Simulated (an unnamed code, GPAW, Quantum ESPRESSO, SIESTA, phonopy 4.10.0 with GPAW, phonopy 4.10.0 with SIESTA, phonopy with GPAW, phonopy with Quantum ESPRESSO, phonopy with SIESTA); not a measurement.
# CdH2 (Fm-3m): modes at Γ in several programs, part 2 of 2

Aim: the zone-centre modes of CdH2 (Fm-3m) from the forces on displaced atoms, in more than one program.

Quantum ESPRESSO 7.5; DFT LDA, plane waves, GBRV ultrasoft pseudopotentials (first level; the others are named where they enter).

So far, highest optical zone-centre mode (no LO-TO term) (cm⁻¹): step 5 (force constants by phonopy, Quantum ESPRESSO LDA (own cell)) 669.

The structure was built from a prototype and need not be the compound's stable phase.

## Step 7: Forces on displaced atoms, SIESTA LDA TZP (own cell)

Level of this step: DFT LDA, numerical atomic orbitals (TZP), PseudoDojo norm-conserving pseudopotentials converted to PSML (SIESTA).

forces.py reads:

```python
import os
import numpy as np
from ase.io import read, write
from ase.units import Rydberg
from ase.calculators.siesta import Siesta
from ase.calculators.siesta.parameters import Species
from glob import glob

def calculator(label):
    return Siesta(label='siesta', directory=label, command='mpirun -n 4 siesta < PREFIX.fdf > PREFIX.out', xc='PW92', basis_set='TZP',
                  energy_shift=0.01 * Rydberg, mesh_cutoff=800 * Rydberg, spin='non-polarized', pseudo_path=os.path.abspath('pseudo'), symlink_pseudos=True,
                  species=[Species(symbol=e, basis_set='TZP', pseudopotential=e + '.psml') for e in ['Cd', 'H']],
                  fdf_arguments={'kgrid.MonkhorstPack': ['14 0 0 0.0', '0 14 0 0.0', '0 0 14 0.0'], 'SCF.DM.Tolerance': 1e-6, 'MaxSCFIterations': 200, 'SCF.MustConverge': True,
                                 'ElectronicTemperature': '0.1 eV', 'SCF.Mixer.Weight': 0.2, 'SCF.Mixer.History': 8, 'Diag.ParallelOverK': True,
                                 'Grid.CellSampling': ['0.5 0.5 0.0', '0.5 0.0 0.5', '0.0 0.5 0.5']})

forces = []
for name in sorted(glob('POSCAR-*')):
    atoms = read(name, format='vasp')
    atoms.calc = calculator(name.replace('POSCAR', 'disp'))
    forces.append(atoms.get_forces())
    print(name, 'energy', round(atoms.get_potential_energy(), 6), 'eV  largest force', round(float(abs(forces[-1]).max()), 5), 'eV/A', flush=True)
np.save('forces.npy', np.array(forces))
```

POSCAR reads:

```
Cd H 
 1.0000000000000000
     0.0000000000000000    2.4531918000000008    2.4531918000000004
     2.4531918000000004    0.0000000000000000    2.4531918000000008
     2.4531918000000004    2.4531918000000008    0.0000000000000000
 Cd  H  
   1   2
Direct
  0.0000000000000000  0.0000000000000000  0.0000000000000000
  0.2500000000000000  0.2500000000000001  0.2500000000000000
  0.7500000000000000  0.7500000000000000  0.7500000000000000
```

displace.py reads:

```python
import phonopy
from phonopy.interface.calculator import read_crystal_structure, write_supercells_with_displacements

cell, info = read_crystal_structure('POSCAR', interface_mode='vasp')
ph = phonopy.Phonopy(cell, supercell_matrix=[1, 1, 1], primitive_matrix='P')
ph.generate_displacements(distance=0.02)
write_supercells_with_displacements('vasp', ph.supercell, ph.supercells_with_displacements)
ph.save('phonopy_disp.yaml')
print(len(ph.supercells_with_displacements), 'displaced supercells of', len(ph.supercell), 'atoms')
```

Run with:

```
python displace.py
python forces.py
```

Output:

```text
POSCAR-001 energy -4798.134061 eV  largest force 0.00314 eV/A
POSCAR-002 energy -4798.133853 eV  largest force 0.01354 eV/A
```

Numbers from this step:

| Item | Value |
| --- | --- |
| net force left over, by displaced cell | 1.00e-4, 2.20e-4 eV/Å |

The largest force components lie between 0.0031 and 0.014 eV/Å; forces this small want a tight SCF.

## Step 8: Force constants by phonopy, SIESTA LDA TZP (own cell)

phonons.py reads:

```python
import numpy as np
import phonopy

ph = phonopy.load('phonopy_disp.yaml', produce_fc=False, is_nac=False)
f = np.load('forces.npy')
ph.forces = f - f.mean(axis=1, keepdims=True)
ph.produce_force_constants()
ph.symmetrize_force_constants()
ph.run_qpoints([[0, 0, 0]])
print('THz', np.round(ph.qpoints.frequencies[0], 3))
ph.set_irreps([0, 0, 0], degeneracy_tolerance=0.05)
ph.show_irreps()
```

Run with:

```
python phonons.py
```

Output:

```text
THz [-5.278 -5.278 -5.278 -0.     0.     0.    20.872 20.872 20.872]

-------------------------------
  Irreducible representations
-------------------------------
q-point: [0. 0. 0.]
Point group: m-3m
Point group at q-point: m-3m

Original rotation matrices:

     1         2         3         4         5         6
 --------  --------  --------  --------  --------  --------
  1  0  0  -1  0  0   1  1  1  -1 -1 -1   0  1  0   0 -1  0
  0  1  0   0 -1  0   0  0 -1   0  0  1   1  0  0  -1  0  0
  0  0  1   0  0 -1  -1  0  0   1  0  0  -1 -1 -1   1  1  1

     7         8         9        10        11        12
 --------  --------  --------  --------  --------  --------
  0  0 -1   0  0  1  -1 -1 -1   1  1  1   0 -1  0   0  1  0
  1  1  1  -1 -1 -1   0  0  1   0  0 -1  -1  0  0   1  0  0
  0 -1  0   0  1  0   0  1  0   0 -1  0   0  0 -1   0  0  1

    13        14        15        16        17        18
 --------  --------  --------  --------  --------  --------
  0  0  1   0  0 -1  -1  0  0   1  0  0   0  0  1   0  0 -1
 -1 -1 -1   1  1  1   0 -1  0   0  1  0   1  0  0  -1  0  0
  1  0  0  -1  0  0   1  1  1  -1 -1 -1   0  1  0   0 -1  0

    19        20        21        22        23        24
 --------  --------  --------  --------  --------  --------
 -1  0  0   1  0  0  -1 -1 -1   1  1  1   0 -1  0   0  1  0
  1  1  1  -1 -1 -1   0  1  0   0 -1  0   0  0 -1   0  0  1
  0  0 -1   0  0  1   1  0  0  -1  0  0   1  1  1  -1 -1 -1

    25        26        27        28        29        30
 --------  --------  --------  --------  --------  --------
  0  1  0   0 -1  0   0  0 -1   0  0  1   1  0  0  -1  0  0
 -1 -1 -1   1  1  1   0 -1  0   0  1  0   0  0  1   0  0 -1
  0  0  1   0  0 -1  -1  0  0   1  0  0  -1 -1 -1   1  1  1

    31        32        33        34        35        36
 --------  --------  --------  --------  --------  --------
  1  1  1  -1 -1 -1   0  1  0   0 -1  0   0  0 -1   0  0  1
[...]
37        38        39        40        41        42
 --------  --------  --------  --------  --------  --------
[...]
43        44        45        46        47        48
 --------  --------  --------  --------  --------  --------
[...]
Transformation matrix:

 0.000  0.500  0.500
 0.500  0.000  0.500
 0.500  0.500 -0.000

Rotation matrices after transformation matrix:

     E         i        C4        S4       C4^2       sgh
 --------  --------  --------  --------  --------  --------
[...]
C4        S4       C4^2       sgh       C2        sgd
 --------  --------  --------  --------  --------  --------
[...]
C4^2       sgh       C2        sgd       C3        S6
 --------  --------  --------  --------  --------  --------
[...]
C2        sgd       C3        S6        C4        S4
 --------  --------  --------  --------  --------  --------
[...]
C3        S6        C2        sgd       C3        S6
 --------  --------  --------  --------  --------  --------
[...]
C4        S4        C3        S6        C4        S4
 --------  --------  --------  --------  --------  --------
[...]
0  1  0   0 -1  0   0  0  1   0  0 -1   0  0  1   0  0 -1
  1  0  0  -1  0  0   1  0  0  -1  0  0   0 -1  0   0  1  0

    C3        S6        C2        sgd       C3        S6
 --------  --------  --------  --------  --------  --------
  0 -1  0   0  1  0  -1  0  0   1  0  0   0 -1  0   0  1  0
  0  0  1   0  0 -1   0  0  1   0  0 -1   0  0 -1   0  0  1
 -1  0  0   1  0  0   0  1  0   0 -1  0   1  0  0  -1  0  0

    C2        sgd       C3        S6        C4        S4
 --------  --------  --------  --------  --------  --------
 -1  0  0   1  0  0   0  1  0   0 -1  0   1  0  0  -1  0  0
  0  0 -1   0  0  1   0  0 -1   0  0  1   0  0 -1   0  0  1
  0 -1  0   0  1  0  -1  0  0   1  0  0   0  1  0   0 -1  0

Character table:

  1 (  -5.278): T1u
    ( 3,   0.0) ( 3, 180.0) ( 1,   0.0) ( 1, 180.0) ( 1, 180.0) ( 1,   0.0)
    ( 1,   0.0) ( 1, 180.0) ( 1, 180.0) ( 1,   0.0) ( 1, 180.0) ( 1,   0.0)
    ( 1, 180.0) ( 1,   0.0) ( 1, 180.0) ( 1,   0.0) ( 0,   0.0) ( 0,   0.0)
    ( 1, 180.0) ( 1,   0.0) ( 0,   0.0) ( 0,   0.0) ( 1,   0.0) ( 1, 180.0)
    ( 0,   0.0) ( 0,   0.0) ( 1, 180.0) ( 1,   0.0) ( 0,   0.0) ( 0,   0.0)
    ( 1,   0.0) ( 1, 180.0) ( 0,   0.0) ( 0,   0.0) ( 1,   0.0) ( 1, 180.0)
    ( 0,   0.0) ( 0,   0.0) ( 1, 180.0) ( 1,   0.0) ( 0,   0.0) ( 0,   0.0)
    ( 1, 180.0) ( 1,   0.0) ( 0,   0.0) ( 0,   0.0) ( 1,   0.0) ( 1, 180.0)

  4 (   0.000): T1u
    ( 3,   0.0) ( 3, 180.0) ( 1,   0.0) ( 1, 180.0) ( 1, 180.0) ( 1,   0.0)
    ( 1,   0.0) ( 1, 180.0) ( 1, 180.0) ( 1,   0.0) ( 1, 180.0) ( 1,   0.0)
    ( 1, 180.0) ( 1,   0.0) ( 1, 180.0) ( 1,   0.0) ( 0,   0.0) ( 0,   0.0)
    ( 1, 180.0) ( 1,   0.0) ( 0,   0.0) ( 0,   0.0) ( 1,   0.0) ( 1, 180.0)
    ( 0,   0.0) ( 0,   0.0) ( 1, 180.0) ( 1,   0.0) ( 0,   0.0) ( 0,   0.0)
    ( 1,   0.0) ( 1, 180.0) ( 0,   0.0) ( 0,   0.0) ( 1,   0.0) ( 1, 180.0)
    ( 0,   0.0) ( 0,   0.0) ( 1, 180.0) ( 1,   0.0) ( 0,   0.0) ( 0,   0.0)
    ( 1, 180.0) ( 1,   0.0) ( 0,   0.0) ( 0,   0.0) ( 1,   0.0) ( 1, 180.0)

  7 (  20.872): T2g
    ( 3,   0.0) ( 3,   0.0) ( 1, 180.0) ( 1, 180.0) ( 1, 180.0) ( 1, 180.0)
    ( 1, 180.0) ( 1, 180.0) ( 1, 180.0) ( 1, 180.0) ( 1,   0.0) ( 1,   0.0)
    ( 1, 180.0) ( 1, 180.0) ( 1,   0.0) ( 1,   0.0) ( 0,   0.0) ( 0,   0.0)
    ( 1,   0.0) ( 1,   0.0) ( 0,   0.0) ( 0,   0.0) ( 1, 180.0) ( 1, 180.0)
    ( 0,   0.0) ( 0,   0.0) ( 1,   0.0) ( 1,   0.0) ( 0,   0.0) ( 0,   0.0)
    ( 1, 180.0) ( 1, 180.0) ( 0,   0.0) ( 0,   0.0) ( 1, 180.0) ( 1, 180.0)
    ( 0,   0.0) ( 0,   0.0) ( 1,   0.0) ( 1,   0.0) ( 0,   0.0) ( 0,   0.0)
    ( 1,   0.0) ( 1,   0.0) ( 0,   0.0) ( 0,   0.0) ( 1, 180.0) ( 1, 180.0)
```

Worked out from the results:

* highest optical zone-centre mode (no LO-TO term): 696.2 cm⁻¹
* lowest optical zone-centre mode: -176.0 cm⁻¹

No LO-TO term; unit eigenvectors of the mass-weighted matrix. The modes at Γ (shares of kinetic energy by element, %) (negative means imaginary):

```csv
mode,frequency (cm⁻¹),symmetry,Cd %,H %
1,-176.0,T1u,2,98
2,-176.0,T1u,2,98
3,-176.0,T1u,2,98
4,0.0,T1u,98,2
5,0.0,T1u,98,2
6,0.0,T1u,98,2
7,696.2,T2g,0,100
8,696.2,T2g,0,100
9,696.2,T2g,0,100
```

Displacements in mode 1 (-176.0 cm⁻¹), the largest set to 1:
```
Cd1  0.00 -0.02  0.00
H2   0.00  1.00  0.00
H3   0.00  1.00  0.00
```

Displacements in mode 8 (696.2 cm⁻¹), the largest set to 1:
```
Cd1  0.00  0.00  0.00
H2   0.00  1.00 -0.77
H3   0.00 -1.00  0.77
```

The highest optical mode goes from 669 cm⁻¹ in the first level to 696 cm⁻¹, in a cell 2.5 % smaller, which alone would push it that way.

## Step 9: The two compared: Quantum ESPRESSO LDA GBRV ultrasoft 40 (own cell) and SIESTA LDA TZP (own cell)

Both runs label their modes, so like is set beside like.

Numbers from this step:

```
root-mean-square difference : 31.17 cm⁻¹
largest difference          : 34.62 cm⁻¹
```

Optical modes, paired by symmetry label. Frequencies side by side, by row:

```csv
q (reciprocal lattice),mode,Quantum ESPRESSO LDA GBRV ultrasoft 40 (own cell) (cm⁻¹),SIESTA LDA TZP (own cell) (cm⁻¹)
0 0 0,1,-141.4,-176
0 0 0,2,-141.4,-176
0 0 0,3,-141.4,-176
0 0 0,7,669,696.2
0 0 0,8,669,696.2
0 0 0,9,669,696.2
```

The largest difference on the solved modes is 34.6 cm⁻¹, 5.2 % of the first level's highest frequency, on a mode that goes from 141i to 176i cm⁻¹.

## Step 10: Displaced cells, GPAW LDA szp(dzp)

Atomic orbitals (szp(dzp)) on a grid make a smaller and less complete basis than plane waves.

This step: DFT LDA, scalar-relativistic, numerical atomic orbitals (szp(dzp)), GPAW PAW setups (GPAW 26.7.0).

forces.py reads:

```python
import os
import numpy as np
from ase.io import read, write
from gpaw import GPAW, FermiDirac
from glob import glob
from ase.parallel import parprint, world

def calculator(label):
    return GPAW(mode='lcao', basis='szp(dzp)', h=0.14, xc='LDA', kpts={'size': (14, 14, 14), 'gamma': True},
                occupations=FermiDirac(0.1), convergence={'density': 1e-7}, maxiter=200, txt=label + '.txt')

forces = []
for name in sorted(glob('POSCAR-*')):
    atoms = read(name, format='vasp')
    atoms.calc = calculator(name.replace('POSCAR', 'disp'))
    forces.append(atoms.get_forces())
    parprint(name, 'energy', round(atoms.get_potential_energy(), 6), 'eV  largest force', round(float(abs(forces[-1]).max()), 5), 'eV/A', flush=True)
if world.rank == 0:
    np.save('forces.npy', np.array(forces))
```

POSCAR reads:

```
Cd H 
 1.0000000000000000
     0.0000000000000000    2.4738217999999992    2.4738217999999987
     2.4738217999999987    0.0000000000000000    2.4738217999999987
     2.4738217999999987    2.4738217999999992    0.0000000000000000
 Cd  H  
   1   2
Direct
  0.0000000000000000  0.0000000000000000 -0.0000000000000000
  0.2500000000000000  0.2500000000000000  0.2500000000000000
  0.7500000000000000  0.7500000000000001  0.7499999999999999
```

displace.py is that of step 7.

Run with:

```
python displace.py
mpirun -n 4 gpaw python forces.py
```

Output:

```text
POSCAR-001 energy -6.403507 eV  largest force 0.00807 eV/A
POSCAR-002 energy -6.403267 eV  largest force 0.01334 eV/A
```

Numbers from this step:

- net force left over, by displaced cell: 0.00106, 0.00208 eV/Å

The largest force components lie between 0.0081 and 0.013 eV/Å. The forces don't sum to zero: up to 0.0021 eV/Å is left over, a ripple of the grid that the frequencies inherit.

## Step 11: Force constants by phonopy, GPAW LDA szp(dzp)

phonons.py is that of step 8.

Run with:

```
python phonons.py
```

Output:

```text
THz [-7.868 -7.868 -7.868  0.     0.     0.    20.665 20.665 20.665]

-------------------------------
  Irreducible representations
-------------------------------
q-point: [0. 0. 0.]
Point group: m-3m
Point group at q-point: m-3m

Original rotation matrices:

     1         2         3         4         5         6
 --------  --------  --------  --------  --------  --------
  1  0  0  -1  0  0   1  1  1  -1 -1 -1   0  1  0   0 -1  0
  0  1  0   0 -1  0   0  0 -1   0  0  1   1  0  0  -1  0  0
  0  0  1   0  0 -1  -1  0  0   1  0  0  -1 -1 -1   1  1  1

     7         8         9        10        11        12
 --------  --------  --------  --------  --------  --------
[...]
13        14        15        16        17        18
 --------  --------  --------  --------  --------  --------
[...]
37        38        39        40        41        42
[...]
43        44        45        46        47        48
[...]
Transformation matrix:

 0.000  0.500  0.500
 0.500  0.000  0.500
 0.500  0.500  0.000

[...]
C4        S4       C4^2       sgh       C2        sgd
[...]
C4^2       sgh       C2        sgd       C3        S6
[...]
C2        sgd       C3        S6        C4        S4
[...]
C3        S6        C2        sgd       C3        S6
[...]
C4        S4        C3        S6        C4        S4
[...]
C3        S6        C2        sgd       C3        S6
 --------  --------  --------  --------  --------  --------
[...]
C2        sgd       C3        S6        C4        S4
 --------  --------  --------  --------  --------  --------
[...]
0  0 -1   0  0  1   0  0 -1   0  0  1   0  0 -1   0  0  1
  0 -1  0   0  1  0  -1  0  0   1  0  0   0  1  0   0 -1  0

Character table:

  1 (  -7.868): T1u
    ( 3,   0.0) ( 3, 180.0) ( 1,   0.0) ( 1, 180.0) ( 1, 180.0) ( 1,   0.0)
    ( 1,   0.0) ( 1, 180.0) ( 1, 180.0) ( 1,   0.0) ( 1, 180.0) ( 1,   0.0)
    ( 1, 180.0) ( 1,   0.0) ( 1, 180.0) ( 1,   0.0) ( 0,   0.0) ( 0,   0.0)
[...]
4 (  -0.000): T1u
[...]
7 (  20.665): T2g
[...]
( 0,   0.0) ( 0,   0.0) ( 1,   0.0) ( 1,   0.0) ( 0,   0.0) ( 0,   0.0)
    ( 1,   0.0) ( 1,   0.0) ( 0,   0.0) ( 0,   0.0) ( 1, 180.0) ( 1, 180.0)
```

Worked out from the results:

| Property | Result |
| --- | --- |
| highest optical zone-centre mode (no LO-TO term) | 689.3 cm⁻¹ |
| lowest optical zone-centre mode | -262.4 cm⁻¹ |

No LO-TO term; unit eigenvectors of the mass-weighted matrix. The modes at Γ (shares of kinetic energy by element, %) (negative means imaginary):

```csv
mode,frequency (cm⁻¹),symmetry,Cd %,H %
1,-262.4,T1u,2,98
2,-262.4,T1u,2,98
3,-262.4,T1u,2,98
4,0.0,T1u,98,2
5,0.0,T1u,98,2
6,0.0,T1u,98,2
7,689.3,T2g,0,100
8,689.3,T2g,0,100
9,689.3,T2g,0,100
```

Displacements in mode 3 (-262.4 cm⁻¹), the largest set to 1:
```
Cd1  0.00 -0.02  0.00
H2   0.00  1.00  0.00
H3   0.00  1.00  0.00
```

Displacements in mode 7 (689.3 cm⁻¹), the largest set to 1:
```
Cd1  0.00  0.00  0.00
H2   0.03 -1.00  0.11
H3  -0.03  1.00 -0.11
```

The highest optical mode goes from 669 cm⁻¹ in the first level to 689 cm⁻¹ in the same cell.

## Step 12: Side by side: Quantum ESPRESSO LDA GBRV ultrasoft 40 (own cell) and GPAW LDA szp(dzp)

Numbers from this step:

```yaml
root_mean_square_difference: 86.78 cm⁻¹
largest_difference: 121.0 cm⁻¹
```

Optical modes, paired by symmetry label. Frequencies side by side, by row:

```csv
q (reciprocal lattice),mode,Quantum ESPRESSO LDA GBRV ultrasoft 40 (own cell) (cm⁻¹),GPAW LDA szp(dzp) (cm⁻¹)
0 0 0,1,-141.4,-262.4
0 0 0,2,-141.4,-262.4
0 0 0,3,-141.4,-262.4
0 0 0,7,669,689.3
0 0 0,8,669,689.3
0 0 0,9,669,689.3
```

The largest difference on the solved modes is 121.0 cm⁻¹, 18 % of the first level's highest frequency, on a mode that goes from 141i to 262i cm⁻¹.

## Step 13: All levels side by side

Results are set side by side.

Optical modes at the zone centre, no LO-TO term. Levels:

```csv
level,volume (Å³/atom),highest (cm⁻¹),median (cm⁻¹),lowest optical (cm⁻¹),imaginary modes
Quantum ESPRESSO LDA GBRV ultrasoft 40 (own cell),10.09,669,263.8,-141.4,3
SIESTA LDA TZP (own cell),9.842,696.2,260.1,-176,3
GPAW LDA szp(dzp),10.09,689.3,213.4,-262.4,3
```

The highest mode spans 669.0 to 696.2 cm⁻¹ over the rows.

## Step 14: Results

```
space group after relaxation                                                       : Fm-3m
highest and lowest optical mode, Quantum ESPRESSO LDA GBRV ultrasoft 40 (own cell) : 669 and -141 cm⁻¹
highest and lowest optical mode, SIESTA LDA TZP (own cell)                         : 696 and -176 cm⁻¹
highest and lowest optical mode, GPAW LDA szp(dzp)                                 : 689 and -262 cm⁻¹
highest optical zone-centre mode (no LO-TO term) (first level)                     : 669.0 cm⁻¹
```

In words: With Quantum ESPRESSO LDA the optical modes of CdH2 at the zone centre run from 141i to 669 cm⁻¹, so the structure is a saddle point at this level. In the first level's cell, GPAW LDA szp(dzp) misses Quantum ESPRESSO LDA GBRV ultrasoft 40 by 13 % of its highest frequency (root mean square). Each in its own relaxed cell, SIESTA LDA TZP misses Quantum ESPRESSO LDA GBRV ultrasoft 40 by 4.7 % of its highest frequency (root mean square). SIESTA LDA TZP (own cell) and GPAW LDA szp(dzp) stand 9.2 % apart by the same measure. Imaginary modes count as negative numbers here; near zero a small change of the force constants moves a frequency far, so these shares overstate differences in soft modes and another measure could rank the levels otherwise. The forces of GPAW LDA szp(dzp) don't sum to zero, a ripple of the grid, which takes part in the differences above. Every level has imaginary modes at the zone centre, so this structure is a saddle point. These are harmonic frequencies at zero temperature: anharmonic shifts and linewidths and thermal expansion are left out. In a metal the frequencies hang on the k mesh and the smearing, most of all near Kohn anomalies. The unnamed code's run uses PAW files made for PBE under another functional. The structure is a hypothetical one, built on a prototype. The electrons are smeared by 0.1 eV in the forces, which acts like an electron temperature; in a metal or semimetal, modes can move by several per cent with it and with the k mesh.

[Host names and launcher messages were left out of these logs when they were recorded.]

[Logs are printed without paths, hosts, clocks, repeated set-up lines and the standing remarks that a program may print on its own settings, such as how far it seeks lower states.]

[Hosts, paths, dates, database ids (printed as entryN), source tags and the programs' standing remarks are cut or masked in the printed files.]
